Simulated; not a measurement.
Computed results, one entry a study.

### I(V) of Rh(111) + 1 layer Pd(111) / 5.0 Å vacuum / Rh(111)

The cell holds 25 atoms: 24 Rh and 1 Pd. Its edges and angles: a = 2.689 Å, b = 2.689 Å, c = 69.578 Å, α = 90.0°, β = 90.0°, γ = 120.0°. It derives from Rh and Pd. Regions: left lead, 13 atoms (12 Rh and 1 Pd); right lead, 12 atoms (12 Rh). Vacuum lies along c.

```yaml
method: plane-wave DFT, PBE, PAW files; density and current solved under bias between two reservoirs (Landauer), atoms on ideal sites; PAW set soft_1 (and 1 further level or step)
program: unnamed code
settings_of_one_run: cutoff 420 eV, 8×8×1 k-mesh, Fermi-Dirac occupations, smearing width 0.1 eV, lead face Rh(111), overlayer Pd(111), overlayer layers 1, gap 5 A, plane to plane, PAW set soft 1
cost: 2 runs, 29 min in all on 4 threads of Arm Neoverse V1, shared host (the runs of this entry)
notes: The program’s warnings: xc potential rough in thin density. On every other k-point the current differs by up to 5.2 % (at 1 V), a sign, though no proof, that the mesh serves.
conductance_at_0_v: 7.8e13 S/m²
current_density_at_minus_1_v: -8.46e13 A/m²
current_density_at_minus_0p5_v: -3.97e13 A/m²
current_density_at_0p5_v: 3.64e13 A/m²
current_density_at_1_v: 6.30e13 A/m²
voltage_drop_at_1_v: 0.983 V
```

The junction passes 6.3e13 A/m² at 1 V and has a conductance of 7.8e13 S/m² at 0 V. With 0.063 G0 per surface cell the junction lies between tunnelling and contact.

[Logs are printed without paths, hosts, clocks, repeated set-up lines and the standing remarks that a program may print on its own settings, such as how far it seeks lower states.]

[Hosts, paths, dates, database ids (printed as entryN), source tags and the programs' standing remarks are cut or masked in the printed files.]
